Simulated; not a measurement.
Computed results, one entry a study.

2H-WSTe bilayer (2H stacking) in a perpendicular field. The cell holds 6 atoms: 2 Te, 2 W and 2 S. Its edges and angles: a = 3.325 Å, b = 3.325 Å, c = 27.882 Å, α = 90.0°, β = 90.0°, γ = 120.0°. Regions: layer 1: 2H-WSTe, 3 atoms (1 Te, 1 W and 1 S); layer 2: 2H-WSTe, 3 atoms (1 Te, 1 W and 1 S). Vacuum lies along c. The calculation used plane-wave DFT, PBE-D3(BJ), built-in PAW (and 1 further level or step), with cutoff 420 eV, 18×18×1 k-mesh, smearing width 0.02585 eV, 2 layers, stack 2H-WSTe bilayer (2H stacking), PAW set soft 2 in one of its runs. The gap without field is 0.112 eV and the ionisation energy, upper face is 5.70 eV. The electron affinity, upper face is 5.59 eV, the step between the vacuum levels is 2.57 eV and the equivalent conductor thickness, atoms held is 12.0 Å. It took 6 runs, 7.2 min in all on 4 threads of AMD EPYC (Zen 3), shared host (the runs of this entry). The induced dipole equals that of a perfect conductor 11.96 Å thick, while the outer atoms lie 9.88 Å apart; an out-of-plane ε follows only once a thickness t is chosen, by 1 − 1/ε = 11.96 Å / t. The two faces differ: the vacuum level above lies 2.57 eV higher than the one below. The program's warnings: xc potential rough in thin density. Semilocal functionals give gaps that are too small, and excitons are not included. Spin-orbit coupling is left out, which matters for the bands of elements this heavy.

```xyz
6
Lattice="3.3250 0.0000 0.0000 -1.6625 2.8796 0.0000 0.0000 0.0000 27.8817" Properties=species:S:1:pos:R:3
Te    0.0000    1.9197    9.0000
W     0.0000    0.0000   10.9198
S     0.0000    1.9197   12.4077
Te    0.0000    0.0000   15.4727
W     0.0000    1.9197   17.3946
S     0.0000    0.0000   18.8817
```

Stack of 1T-PtSSe under alpha-Ga2S3 ferroelectric layer, shifted by two thirds of the diagonal in a perpendicular field. The cell holds 8 atoms: 1 Se, 1 Pt, 4 S and 2 Ga. Its edges and angles: a = 3.618 Å, b = 3.618 Å, c = 29.237 Å, α = 90.0°, β = 90.0°, γ = 120.0°. Regions: layer 1: 1T-PtSSe, 3 atoms (1 Se, 1 Pt and 1 S); layer 2: alpha-Ga2S3 ferroelectric layer, 5 atoms (3 S and 2 Ga). Vacuum lies along c. The calculation used plane-wave DFT, PBE-D3(BJ), built-in PAW (and 1 further level or step), with cutoff 420 eV, 18×18×1 k-mesh, smearing width 0.02585 eV, 2 layers, PAW set soft 2 in one of its runs. The gap without field is 0.914 eV and the ionisation energy, upper face is 6.83 eV. The electron affinity, upper face is 5.91 eV, the step between the vacuum levels is 1.91 eV and the equivalent conductor thickness, atoms held is 12.3 Å. It took 4 runs, 8.7 min in all on 4 threads of AMD EPYC (Zen 3), shared host (the runs of this entry). The induced dipole equals that of a perfect conductor 12.31 Å thick, while the outer atoms lie 11.24 Å apart; an out-of-plane ε follows only once a thickness t is chosen, by 1 − 1/ε = 12.31 Å / t. The two faces differ: the vacuum level above lies 1.91 eV higher than the one below. The program's warnings: xc potential rough in thin density. Semilocal functionals give gaps that are too small, and excitons are not included. Spin-orbit coupling is left out, which matters for the bands of elements this heavy.

2H-MoSSe bilayer (2H stacking) in a perpendicular field. The cell holds 6 atoms: 2 Se, 2 Mo and 2 S. Cell: a = 3.214 Å, b = 3.214 Å, c = 27.458 Å, α = 90.0°, β = 90.0°, γ = 120.0°. Regions: layer 1: 2H-MoSSe, 3 atoms (1 Se, 1 Mo and 1 S); layer 2: 2H-MoSSe, 3 atoms (1 Se, 1 Mo and 1 S). Vacuum lies along c. The calculation used plane-wave DFT, PBE-D3(BJ), built-in PAW (and 1 further level or step), with cutoff 420 eV, 18×18×1 k-mesh, smearing width 0.02585 eV, 2 layers, stack 2H-MoSSe bilayer (2H stacking), PAW set soft 2 in one of its runs. The gap without field is 0.871 eV. The ionisation energy, upper face is 5.84 eV, the electron affinity, upper face is 4.97 eV and the step between the vacuum levels is 1.41 eV. The equivalent conductor thickness, atoms held is 10.8 Å. It took 6 runs, 11 min in all on 2 threads of AMD EPYC (Zen 3), shared host (the runs of this entry). The induced dipole equals that of a perfect conductor 10.81 Å thick, while the outer atoms lie 9.46 Å apart; an out-of-plane ε follows only once a thickness t is chosen, by 1 − 1/ε = 10.81 Å / t. The two faces differ: the vacuum level above lies 1.41 eV higher than the one below. The program's warnings: xc potential rough in thin density. Semilocal functionals give gaps that are too small, and excitons are not included. Spin-orbit coupling is left out, which matters for the bands of elements this heavy.

3-layer blue phosphorene (AA') in a perpendicular field. The cell holds 6 atoms: 6 P. Cell: a = 3.249 Å, b = 3.249 Å, c = 29.560 Å, α = 90.0°, β = 90.0°, γ = 120.0°. Regions: layer 1: blue phosphorene, 2 atoms (2 P); layer 2: blue phosphorene, 2 atoms (2 P); layer 3: blue phosphorene, 2 atoms (2 P). Vacuum lies along c. The calculation used plane-wave DFT, PBE-D3(BJ), built-in PAW (and 1 further level or step), with cutoff 420 eV, 18×18×1 k-mesh, smearing width 0.02585 eV, 3 layers, stack 3-layer blue phosphorene (AA'), PAW set soft 2 in one of its runs. The gap without field is 1.26 eV, the ionisation energy, upper face is 5.71 eV and the electron affinity, upper face is 4.44 eV. The equivalent conductor thickness, atoms held is 11.4 Å. It took 6 runs, 5.5 min in all on 2 threads of AMD EPYC (Zen 3), shared host (the runs of this entry). The induced dipole equals that of a perfect conductor 11.36 Å thick, while the outer atoms lie 11.56 Å apart; an out-of-plane ε follows only once a thickness t is chosen, by 1 − 1/ε = 11.36 Å / t. The gap goes from 1.26 eV to 0.88 eV at 0.3 V/Å. The program's warnings: xc potential rough in thin density. Semilocal functionals give gaps that are too small, and excitons are not included.

[Logs are printed without paths, hosts, clocks, repeated set-up lines and the standing remarks that a program may print on its own settings, such as how far it seeks lower states.]

[Hosts, paths, dates, database ids (printed as entryN), source tags and the programs' standing remarks are cut or masked in the printed files.]

[Maps of the electrostatic potential energy from the program leave out the sawtooth potential of an applied field or a dipole correction, so their vacuum need not be flat; planar profiles and work functions include it.]
